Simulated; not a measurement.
# RbCl (001) on HfN(001): work function and capacitance

Aim: how a film of RbCl (001) changes the work function of HfN(001), and how thick it looks to a field.

Main program and level: unnamed code; plane-wave DFT, PBEsol-D3(BJ), built-in PAW, in the first sound run; inputs show where later runs differ.

### Step 1. Set-up

The cell holds 16 atoms: 8 Hf and 8 N. Cell: a = 4.653 Å, b = 4.653 Å, c = 24.625 Å, α = 90.0°, β = 90.0°, γ = 90.0°. Vacuum lies along c.

Structure file:

```xyz
16
Lattice="4.6528 0.0000 0.0000 0.0000 4.6528 0.0000 0.0000 0.0000 24.6248" Properties=species:S:1:pos:R:3
Hf    0.0000    2.3264    9.0000
Hf    2.3264    0.0000    9.0000
N     0.0000    0.0000    9.0000
N     2.3264    2.3264    9.0000
Hf    0.0000    0.0000   11.2083
Hf    2.3264    2.3264   11.2083
N     0.0000    2.3264   11.2083
N     2.3264    0.0000   11.2083
Hf    0.0000    2.3264   13.4165
Hf    2.3264    0.0000   13.4165
N     0.0000    0.0000   13.4165
N     2.3264    2.3264   13.4165
Hf    0.0000    0.0000   15.6248
Hf    2.3264    2.3264   15.6248
N     0.0000    2.3264   15.6248
N     2.3264    0.0000   15.6248
```

### Step 2. The bare metal

The metal alone, strained to the film's lattice, gives the work function from which the change is counted. The dipole correction removes the false field that a one-sided slab makes across the periodic vacuum, so each face gets a flat vacuum level of its own.

File input.yaml:

```yaml
crystal:
  lattice:
    - [4.65276262, 0.0, 0.0]
    - [0.0, 4.65276262, 0.0]
    - [0.0, 0.0, 24.6247840345]
  atoms:
    - { symbol: Hf, position: [0.0, 0.5, 0.3654854389] }
    - { symbol: Hf, position: [0.5, 0.0, 0.3654854389] }
    - { symbol: "N", position: [0.0, 0.0, 0.3654854389] }
    - { symbol: "N", position: [0.5, 0.5, 0.3654854389] }
    - { symbol: Hf, position: [0.0, 0.0, 0.455161813] }
    - { symbol: Hf, position: [0.5, 0.5, 0.455161813] }
    - { symbol: "N", position: [0.0, 0.5, 0.455161813] }
    - { symbol: "N", position: [0.5, 0.0, 0.455161813] }
    - { symbol: Hf, position: [0.0, 0.5, 0.544838187] }
    - { symbol: Hf, position: [0.5, 0.0, 0.544838187] }
    - { symbol: "N", position: [0.0, 0.0, 0.544838187] }
    - { symbol: "N", position: [0.5, 0.5, 0.544838187] }
    - { symbol: Hf, position: [0.0, 0.0, 0.6345145611] }
    - { symbol: Hf, position: [0.5, 0.5, 0.6345145611] }
    - { symbol: "N", position: [0.0, 0.5, 0.6345145611] }
    - { symbol: "N", position: [0.5, 0.0, 0.6345145611] }
kpoints:
  mp_grid: { grid: [8, 8, 1] }
hamiltonian:
  xc: pbesol
  dispersion: d3bj
scf:
  occupations: { method: fermi_dirac, width: 0.1 }
  convergence: { dr2_threshold: 1.0e-09 }
efield:
  axis: 3
  dipole_correction: true
  ramp_position: 0.97
  ramp_width: 0.06
relax:
  f_tol: 0.01
  max_steps: 90
  constraints: [{ sites: [0, 1, 2, 3, 4, 5, 6, 7] }]
output:
  write_potential: true
  write_density: true
  volumetric_format: npy
```

The run is started by

```sh
$ dft run input.yaml --threads 4 --pin off --max-ram 12288MiB --backend cpu --events-out ev --progress --plain --runs-dir out
```

Numbers of over 12 decimals in the logs are rounded to 6 here.

Log:

```text
Engine: dft, aarch64-unknown-linux-gnu
Pseudopotentials: kind: paw
Pseudopotential: Hf, paw, valence charge 26, recommended cutoff 420 eV (normal), Hf.paw
Pseudopotential: N, paw, valence charge 5, recommended cutoff 420 eV (normal), N.paw
Functional definition: PBEsol
  exchange = pbesol_x
  correlation = pbesol_c
Crystal: 16 atoms, lattice volume = 533.082 Å³
Basis set: ecut = 420 eV, 10395 PW (Γ), exchange–correlation on 64×64×360 points (8 copies of the dense FFT grid, shifted against one another)
Bands: 149, of which v1, the nominal top of the filled ones, is band 124 counted from 1 (123 counted from 0)
Symmetry: 16 space group operations
k-points: 15 of 64
Non-local potential: Hf, projectors of the file, l = 0: 3, l = 1: 2, l = 2: 2, l = 3: 3
Non-local potential: N, projectors of the file, l = 0: 2, l = 1: 2, l = 2: 1
PAW form: soft (Blöchl's): semilocal exchange-correlation on the pseudo side does not see the compensation charge
PAW frozen core: Hf, regenerated for the run's functional, and the local potential with it (the file was generated under x = pbe(κ = 0.804, μ = 0.219515), c = pbe(β = 0.066725))
PAW frozen core: N, regenerated for the run's functional, and the local potential with it (the file was generated under x = pbe(κ = 0.804, μ = 0.219515), c = pbe(β = 0.066725))
PAW one-centre angular grid: Hf, 590 points (default); XC on 64 Gauss nodes
PAW one-centre angular grid: N, 110 points (default); XC on 64 Gauss nodes
Initial density: superposition of atomic densities (neutral atoms: chi_scale 0, normalization atom), corrected by the library's trained network
Initial wavefunctions: pseudopotential atomic-orbital guess
Functional: x = pbesol(κ = 0.804, μ = 0.123457), c = pbesol(β = 0.046)
SCF iter   1: F=—  HF=-127839.741746 eV  |F-HF|=—  |Δ(HF+E_count)|=         —  Δρ=7.49e-3  dr2=1.12e0  ethr=1.77e-3  p=0.000 e·Å  D=6.66e-14 V/Å  ΔV_dip=-0.00 eV  dr2_dipole=5.53e-9  V_vac-E_F(+/−)=2.79/2.79 eV  ⟨swp⟩=6.2  Hψ=8639  notcnv=0  defer=12
efield: sawtooth ramp at fractional position 0.9700 (set: `efield.ramp_position`, or a place that a band, a saddle search or an elastic batch's reference lends), width 0.0600; the density the first Hamiltonian is built on has a dipole p = 0.000 e·Å; the dipole correction subtracts the counter field D = 6.66e-14 V/Å, which shifts the + side's vacuum level by -0.00 eV against the − side's; the planar-averaged density in the ramp window peaks in size at 2.3e-5 e/Å³
preconditioner: auto → LDOS  [metal: Δε(μ)=0.017 eV  Ē_g=17.204 eV  σ=0.100 eV  W_gap=0.04  n_scr=122 (ndim 8)  ℏωp=24.5 eV  f_vac=0.593  D(μ)=8.98/eV (n_scr^D=48)  β→1.0]
SCF iter   2: F=—  HF=-127839.661284 eV  |F-HF|=—  |Δ(HF+E_count)|=   8.05e-2  Δρ=4.46e-3  dr2=1.03e-1  ethr=4.50e-4  p=-0.000 e·Å  D=-3.15e-6 V/Å  ΔV_dip=0.00 eV  dr2_dipole=1.77e-8  V_vac-E_F(+/−)=2.84/2.84 eV  ⟨swp⟩=2.7  Hψ=3691  notcnv=0  defer=57
SCF iter   3: F=—  HF=-127839.643260 eV  |F-HF|=—  |Δ(HF+E_count)|=   1.80e-2  Δρ=1.26e-3  dr2=2.05e-2  ethr=4.15e-5  p=-0.000 e·Å  D=-1.39e-6 V/Å  ΔV_dip=0.00 eV  dr2_dipole=3.39e-9  V_vac-E_F(+/−)=2.82/2.82 eV  ⟨swp⟩=2.1  Hψ=4114  notcnv=0  defer=57
SCF iter   4: F=—  HF=-127839.640952 eV  |F-HF|=—  |Δ(HF+E_count)|=   2.31e-3  Δρ=4.60e-4  dr2=2.68e-3  ethr=8.29e-6  p=-0.000 e·Å  D=-9.74e-7 V/Å  ΔV_dip=0.00 eV  dr2_dipole=8.46e-11  V_vac-E_F(+/−)=2.80/2.80 eV  ⟨swp⟩=2.0  Hψ=3864  notcnv=0  defer=57
SCF iter   5: F=—  HF=-127839.640668 eV  |F-HF|=—  |Δ(HF+E_count)|=   2.84e-4  Δρ=9.18e-5  dr2=1.94e-4  ethr=1.08e-6  p=-0.000 e·Å  D=-7.06e-7 V/Å  ΔV_dip=0.00 eV  dr2_dipole=3.27e-10  V_vac-E_F(+/−)=2.79/2.79 eV  ⟨swp⟩=2.1  Hψ=3669  notcnv=0  defer=57
SCF iter   6: F=—  HF=-127839.640717 eV  |F-HF|=—  |Δ(HF+E_count)|=   4.97e-5  Δρ=5.78e-5  dr2=4.88e-5  ethr=7.82e-8  p=-0.000 e·Å  D=-5.68e-7 V/Å  ΔV_dip=0.00 eV  dr2_dipole=9.47e-12  V_vac-E_F(+/−)=2.77/2.77 eV  ⟨swp⟩=2.5  Hψ=4121  notcnv=0  defer=57
SCF iter   7: F=—  HF=-127839.640575 eV  |F-HF|=—  |Δ(HF+E_count)|=   1.42e-4  Δρ=2.53e-5  dr2=7.60e-6  ethr=1.97e-8  p=-0.000 e·Å  D=-3.64e-7 V/Å  ΔV_dip=0.00 eV  dr2_dipole=5.16e-12  V_vac-E_F(+/−)=2.76/2.76 eV  ⟨swp⟩=2.6  Hψ=4043  notcnv=0  defer=57
SCF iter   8: F=—  HF=-127839.640870 eV  |F-HF|=—  |Δ(HF+E_count)|=   2.95e-4  Δρ=1.02e-5  dr2=1.00e-6  ethr=3.06e-9  p=-0.000 e·Å  D=-1.70e-7 V/Å  ΔV_dip=0.00 eV  dr2_dipole=5.27e-12  V_vac-E_F(+/−)=2.76/2.76 eV  ⟨swp⟩=2.6  Hψ=4201  notcnv=0  defer=57
SCF iter   9: F=—  HF=-127839.640871 eV  |F-HF|=—  |Δ(HF+E_count)|=   5.13e-7  Δρ=2.63e-6  dr2=9.33e-8  ethr=4.05e-10  p=-0.000 e·Å  D=-6.97e-8 V/Å  ΔV_dip=0.00 eV  dr2_dipole=3.76e-12  V_vac-E_F(+/−)=2.75/2.75 eV  ⟨swp⟩=2.5  Hψ=4082  notcnv=0  defer=57
SCF iter  10: F=—  HF=-127839.640871 eV  |F-HF|=—  |Δ(HF+E_count)|=   8.10e-8  Δρ=1.52e-6  dr2=2.31e-8  ethr=3.76e-11  p=-0.000 e·Å  D=-2.77e-8 V/Å  ΔV_dip=0.00 eV  dr2_dipole=1.42e-12  V_vac-E_F(+/−)=2.75/2.75 eV  ⟨swp⟩=3.1  Hψ=5046  notcnv=0  defer=57
SCF iter  11: F=—  HF=-127839.640871 eV  |F-HF|=—  |Δ(HF+E_count)|=   1.71e-8  Δρ=6.86e-7  dr2=7.08e-9  ethr=9.30e-12  p=-0.000 e·Å  D=-7.97e-9 V/Å  ΔV_dip=0.00 eV  dr2_dipole=1.48e-13  V_vac-E_F(+/−)=2.75/2.75 eV  ⟨swp⟩=2.9  Hψ=4423  notcnv=0  defer=57
SCF iter  12: F=-127839.640871 eV  HF=-127839.640871 eV  |F-HF|=1.08e-9  |Δ(HF+E_count)|=  3.49e-10  Δρ=2.62e-7  dr2=7.77e-10  ethr=1.00e-12  p=0.000 e·Å  D=2.03e-10 V/Å  ΔV_dip=-0.00 eV  dr2_dipole=4.17e-15  V_vac-E_F(+/−)=2.75/2.75 eV  ⟨swp⟩=8.3  Hψ=18623  notcnv=0
SCF 1 converged in 12 iterations: F = -127839.640871 eV  dr2 = 7.77e-10
  greatest PAW one-centre occupation: 0.998 electrons in one spin orbital (limit 2), on the Hf atom at site 1 (counted from 0), in its partial waves of l = 3
relax step   1: F+E_penalty+E_count = -127839.64087060 eV  Δ(F+E_penalty+E_count) = +0.000e0 eV  max|allowed force component| = 1.729e0 eV/Å  Δτ_max = 0.0000 Å  (12 SCF iters, accepted)
Initial density: handed on by an earlier stage of this run
Initial wavefunctions: those handed on with the density
iter 1 solved again at ethr=4.76e-4 eV; its pass at ethr=3.10e-3 eV (dr2=1.18e0 eV) is discarded
SCF iter   1: F=—  HF=-127839.902286 eV  |F-HF|=—  |Δ(HF+E_count)|=         —  Δρ=6.36e-3  dr2=1.39e0  ethr=4.76e-4  p=-0.000 e·Å  D=-3.54e-9 V/Å  ΔV_dip=0.00 eV  dr2_dipole=5.13e-1  V_vac-E_F(+/−)=2.81/2.81 eV  ⟨swp⟩=1.9  Hψ=7792  notcnv=0  defer=38
[...]
efield: sawtooth ramp at fractional position 0.9700 (set: `efield.ramp_position`, or a place that a band, a saddle search or an elastic batch's reference lends), width 0.0600; the density the first Hamiltonian is built on has a dipole p = 0.032 e·Å; the dipole correction subtracts the counter field D = 1.10e-2 V/Å, which shifts the + side's vacuum level by -0.27 eV against the − side's; the planar-averaged density in the ramp window peaks in size at 1.5e-6 e/Å³
preconditioner: auto → LDOS  [metal: Δε(μ)=0.072 eV  Ē_g=17.283 eV  σ=0.100 eV  W_gap=0.18  n_scr=122 (ndim 8)  ℏωp=24.5 eV  f_vac=0.597  D(μ)=7.98/eV (n_scr^D=40)  β→1.0]
SCF iter   2: F=—  HF=-127839.924606 eV  |F-HF|=—  |Δ(HF+E_count)|=   3.40e-4  Δρ=2.40e-4  dr2=5.37e-4  ethr=1.03e-6  p=0.034 e·Å  D=1.15e-2 V/Å  ΔV_dip=-0.28 eV  dr2_dipole=1.56e-5  V_vac-E_F(+/−)=2.45/2.73 eV  ⟨swp⟩=2.1  Hψ=4002  notcnv=0  defer=54
SCF iter   3: F=—  HF=-127839.924546 eV  |F-HF|=—  |Δ(HF+E_count)|=   6.06e-5  Δρ=9.16e-5  dr2=6.85e-5  ethr=2.17e-7  p=0.033 e·Å  D=1.14e-2 V/Å  ΔV_dip=-0.28 eV  dr2_dipole=2.85e-6  V_vac-E_F(+/−)=2.45/2.73 eV  ⟨swp⟩=2.9  Hψ=4115  notcnv=0  defer=54
SCF iter   4: F=—  HF=-127839.924350 eV  |F-HF|=—  |Δ(HF+E_count)|=   1.96e-4  Δρ=1.73e-5  dr2=3.51e-6  ethr=2.76e-8  p=0.033 e·Å  D=1.14e-2 V/Å  ΔV_dip=-0.28 eV  dr2_dipole=1.78e-7  V_vac-E_F(+/−)=2.45/2.73 eV  ⟨swp⟩=3.0  Hψ=4866  notcnv=0  defer=54
SCF iter   5: F=—  HF=-127839.924636 eV  |F-HF|=—  |Δ(HF+E_count)|=   2.86e-4  Δρ=5.34e-6  dr2=2.12e-7  ethr=1.42e-9  p=0.033 e·Å  D=1.13e-2 V/Å  ΔV_dip=-0.28 eV  dr2_dipole=9.33e-9  V_vac-E_F(+/−)=2.45/2.73 eV  ⟨swp⟩=2.3  Hψ=4005  notcnv=0  defer=54
SCF iter   6: F=—  HF=-127839.924636 eV  |F-HF|=—  |Δ(HF+E_count)|=   4.74e-8  Δρ=2.65e-6  dr2=8.84e-8  ethr=8.56e-11  p=0.033 e·Å  D=1.13e-2 V/Å  ΔV_dip=-0.28 eV  dr2_dipole=1.37e-8  V_vac-E_F(+/−)=2.45/2.73 eV  ⟨swp⟩=2.5  Hψ=4102  notcnv=0  defer=54
SCF iter   7: F=—  HF=-127839.924636 eV  |F-HF|=—  |Δ(HF+E_count)|=   8.12e-9  Δρ=1.38e-6  dr2=2.99e-8  ethr=3.57e-11  p=0.033 e·Å  D=1.13e-2 V/Å  ΔV_dip=-0.28 eV  dr2_dipole=7.37e-9  V_vac-E_F(+/−)=2.45/2.73 eV  ⟨swp⟩=2.4  Hψ=3820  notcnv=0  defer=54
SCF iter   8: F=—  HF=-127839.924636 eV  |F-HF|=—  |Δ(HF+E_count)|=   3.91e-9  Δρ=4.25e-7  dr2=2.90e-9  ethr=1.20e-11  p=0.033 e·Å  D=1.13e-2 V/Å  ΔV_dip=-0.28 eV  dr2_dipole=4.59e-10  V_vac-E_F(+/−)=2.45/2.73 eV  ⟨swp⟩=2.5  Hψ=3672  notcnv=0  defer=54
SCF iter   9: F=-127839.924636 eV  HF=-127839.924636 eV  |F-HF|=4.37e-11  |Δ(HF+E_count)|=   1.06e-9  Δρ=1.24e-7  dr2=3.28e-10  ethr=1.00e-12  p=0.033 e·Å  D=1.13e-2 V/Å  ΔV_dip=-0.28 eV  dr2_dipole=1.27e-11  V_vac-E_F(+/−)=2.45/2.73 eV  ⟨swp⟩=11.8  Hψ=19241  notcnv=0
SCF 5 converged in 9 iterations: F = -127839.924636 eV  dr2 = 3.28e-10
relax step   5: F+E_penalty+E_count = -127839.92463587 eV  Δ(F+E_penalty+E_count) = -6.081e-4 eV  max|allowed force component| = 9.912e-3 eV/Å  Δτ_max = 0.0095 Å  (9 SCF iters, accepted)
NSCF: frozen V_eff on 15 k-points
the band table was solved once a step of the walk had ended and its energy, with any forces and stress, was formed, with the checks that follow a solve (10054 applications of the Hamiltonian). They found nothing against the state; the energy, forces and stress were not computed again (output.eigenvalues in the input reference)
WARN: The output density's exchange-correlation potential varies sharply where the density is thin. Do not read a vacuum level from v_tot or v_xc, or from such a field of the output density. On a cell that repeats whose density bears no net charge and no dipole along the vacuum's axis use v_es (v_loc + v_h of the components); under efield.dipole_correction with no amplitude use v_es + v_field, which holds any externa [...]
SCF converged after 9 iterations
Free energy (F): -127839.924636 eV
Harris-Foulkes:  -127839.924636 eV  (|F-HF|=4.37e-11)
Internal energy: -127839.665765 eV  (E = F + TS)
E sigma→0 (E₀):  -127839.795201 eV
Entropy (-TS):   -0.258871 eV (-16.179 meV/atom)
Fermi energy:    6.584381 eV
Dipole field:    D = 0.011302 V/Å  (p = 0.033295 e·Å, saw-weighted, corrected)
Work function:   Φ+ = 2.4524 eV   Φ− = 2.7307 eV
Levels:          The Fermi level and band energies are counted from a zero that moves with the ramp; work functions are not
--- Per-component energies (eV) ---
  E_band       = -2835.751040
  E_kinetic    = 4408.038983
  E_local      = -488012.485605  (includes V_loc(G=0)·N_el)
  E_nonlocal   = -9546.991361
  E_hartree    = 240908.764516
  E_xc         = -2852.470728
  E_vxc        = -2730.158342  (∫ρ·V_xc dr)
  E_paw        = -55426.416411  (= ΣΔE_a)
  E_vpaw       = 11228.252060  (= ΣTr[D̂ρ^β])
  E_aug_tail   = 0.000727  (compensation charges beyond the density's cutoff)
  E_efield     = 0.000188  (sawtooth field / dipole correction)
  E_vefield    = 0.050084  (∫n·V_field dr)
  E_ewald      = 182675.719366
  E_disp       = -4.058965  (pairwise vdW)
  E_core_change = 10.233523  (= ΣΔE_core)
  E_smearing   = -0.258871  (= −TS)
  E_closure    = 0.000000  (closes the sum)
  Σ components = -127839.924636   (vs F -127839.924636, Δ=0.00e0)
--- Forces (eV/Å), atoms counted from 1 ---
  atom   1  Hf    -0.00000000    -0.00000000     1.85219088
  atom   2  Hf    -0.00000000     0.00000000     1.85219088
  atom   3  N     -0.00000000     0.00000000    -0.95662601
  atom   4  N     -0.00000000    -0.00000000    -0.95662601
  atom   5  Hf    -0.00000000    -0.00000000     0.55026972
  atom   6  Hf    -0.00000000    -0.00000000     0.55026972
  atom   7  N      0.00000000     0.00000000    -1.43827559
  atom   8  N      0.00000000     0.00000000    -1.43827559
  atom   9  Hf    -0.00000000     0.00000000    -0.00931448
  atom  10  Hf    -0.00000000     0.00000000    -0.00931448
  atom  11  N      0.00000000     0.00000000    -0.00991246
  atom  12  N      0.00000000     0.00000000    -0.00991246
  atom  13  Hf    -0.00000000     0.00000000     0.00652347
  atom  14  Hf    -0.00000000     0.00000000     0.00652347
  atom  15  N     -0.00000000     0.00000000     0.00515162
  atom  16  N     -0.00000000     0.00000000     0.00515162
  max |Σ_I F_I| component: 1.43e-5 eV/Å
--- Band table (eV; the first three rows and the last of 15) ---
  k-point 0: bands = [... 120 lower, 3.8921, 3.9064, 4.1053, 4.1053, 5.1456, 6.2278, 6.3109, 6.3109, ... 21 higher]
  k-point 1: bands = [... 120 lower, 3.9091, 4.1612, 4.4874, 4.5776, 5.5960, 6.3641, 6.4606, 6.5028, ... 21 higher]
  k-point 2: bands = [... 120 lower, 4.3381, 4.9053, 5.3259, 5.5999, 6.1694, 6.5269, 6.5422, 6.7588, ... 21 higher]
  k-point 14: bands = [... 120 lower, 7.4497, 7.4497, 7.4777, 7.4777, 8.7130, 8.7130, 8.7695, 8.7695, ... 21 higher]
--- Relaxed structure (5 steps of the walk, 5 accepted, 0 SCFs on fresh bases) ---
  F+E_penalty+E_count = -127839.92463587 eV   max|allowed force component| = 9.912e-3 eV/Å
  atoms:
    - { symbol: Hf, position: [0.0, 0.500000, 0.365485] }
    - { symbol: Hf, position: [0.500000, 0.0, 0.365485] }
    - { symbol: N, position: [0.0, 0.0, 0.365485] }
    - { symbol: N, position: [0.500000, 0.500000, 0.365485] }
    - { symbol: Hf, position: [0.0, 0.0, 0.455161813] }
    - { symbol: Hf, position: [0.500000, 0.500000, 0.455161813] }
    - { symbol: N, position: [0.0, 0.500000, 0.455161813] }
    - { symbol: N, position: [0.500000, 0.0, 0.455161813] }
    - { symbol: Hf, position: [0, 0.500000, 0.544282] }
    - { symbol: Hf, position: [0.500000, 0, 0.544282] }
    - { symbol: N, position: [0, 0.0, 0.546429] }
    - { symbol: N, position: [0.500000, 0.500000, 0.546429] }
    - { symbol: Hf, position: [0, 0, 0.630881] }
    - { symbol: Hf, position: [0.500000, 0.500000, 0.630881] }
    - { symbol: N, position: [0, 0.500000, 0.636851] }
    - { symbol: N, position: [0.500000, 0, 0.636851] }
```

Elapsed: 4.1 min, on 4 threads of Arm Neoverse V1, shared host; peak memory 2.1 GiB; 16 min of CPU time.

Relaxation path:

| step | energy less that of the first step (eV) | largest force component (eV/Å) |
| --- | --- | --- |
| 1 | 0.0000 | 1.7294 |
| 2 | -0.1929 | 1.0559 |
| 3 | -0.2783 | 0.2429 |
| 4 | -0.2832 | 0.0512 |
| 5 | -0.2838 | 0.0099 |

Forces are held to the 16 operations that the run works with; a distortion that breaks them can't arise in this run.

The atoms that moved most (Å):

| atom | dx | dy | dz | length |
| --- | --- | --- | --- | --- |
| Hf13 | 0.000 | 0.000 | -0.089 | 0.089 |
| Hf14 | 0.000 | 0.000 | -0.089 | 0.089 |
| N15 | 0.000 | 0.000 | 0.058 | 0.058 |
| N16 | 0.000 | 0.000 | 0.058 | 0.058 |
| N12 | 0.000 | 0.000 | 0.039 | 0.039 |
| N11 | 0.000 | 0.000 | 0.039 | 0.039 |
| Hf10 | 0.000 | 0.000 | -0.014 | 0.014 |
| Hf9 | 0.000 | 0.000 | -0.014 | 0.014 |

Final coordinates:

```xyz
16
Lattice="4.6528 0.0000 0.0000 0.0000 4.6528 0.0000 0.0000 0.0000 24.6248" Properties=species:S:1:pos:R:3
Hf    0.0000    2.3264    9.0000
Hf    2.3264    0.0000    9.0000
N     0.0000    0.0000    9.0000
N     2.3264    2.3264    9.0000
Hf    0.0000    0.0000   11.2083
Hf    2.3264    2.3264   11.2083
N     0.0000    2.3264   11.2083
N     2.3264    0.0000   11.2083
Hf    0.0000    2.3264   13.4028
Hf    2.3264    0.0000   13.4028
N     0.0000    0.0000   13.4557
N     2.3264    2.3264   13.4557
Hf    0.0000    0.0000   15.5353
Hf    2.3264    2.3264   15.5353
N     0.0000    2.3264   15.6823
N     2.3264    0.0000   15.6823
```

This step gave:

```yaml
energy_at_zero_smearing: -127839.7952 eV
work_function_upper_face: 2.452 eV
work_function_lower_face: 2.731 eV
dipole_along_the_normal: 0.03330 e·Å
step_between_the_vacuum_levels: -0.2783 eV
```

Running mean over 2.208 and then 3.29 Å of the planar mean; the ramp of the sawtooth is left out. The electron's electrostatic potential energy less the Fermi level by z:

z (Å), electron's electrostatic potential energy less the Fermi level (eV) and a bar from the least value:
```
      3.5        2.7 ##############################
      4.0        2.7 ##############################
      4.5        2.7 ##############################
      5.0        2.6 ##############################
      5.5        2.5 #############################
      6.0        2.0 ############################
      6.5        0.9 ##########################
      7.0       -0.7 ######################
      7.5       -2.6 ##################
      8.0       -4.6 ##############
      8.5       -6.5 #########
      9.0       -8.3 #####
      9.5       -9.6 ###
     10.0      -10.3 #
     10.5      -10.5 #
     11.0      -10.6 
     11.5      -10.6 
     12.0      -10.6 
     12.5      -10.7 
     13.0      -10.7 
     13.5      -10.7 
     14.0      -10.7 
     14.5      -10.5 #
     15.0       -9.9 ##
     15.5       -8.6 #####
     16.0       -6.8 #########
     16.5       -4.8 #############
     17.0       -2.9 #################
     17.5       -1.0 ######################
     18.0        0.7 #########################
     18.5        1.8 ############################
     19.0        2.3 #############################
     19.5        2.4 #############################
     20.0        2.4 #############################
     20.5        2.4 #############################
     21.0        2.4 #############################
     21.5        2.5 #############################
```

The relaxation took 5 steps and lowered the energy by 0.28 eV; the largest force on the free atoms ends at 0.0099 eV/Å.

The work function of the upper face is 2.45 eV.

(Part 1 of 5 ends here.)

[Logs are printed without paths, hosts, clocks, repeated set-up lines and the standing remarks that a program may print on its own settings, such as how far it seeks lower states.]

[Hosts, paths, dates, database ids (printed as entryN), source tags and the programs' standing remarks are cut or masked in the printed files.]

[Maps of the electrostatic potential energy from the program leave out the sawtooth potential of an applied field or a dipole correction, so their vacuum need not be flat; planar profiles and work functions include it.]
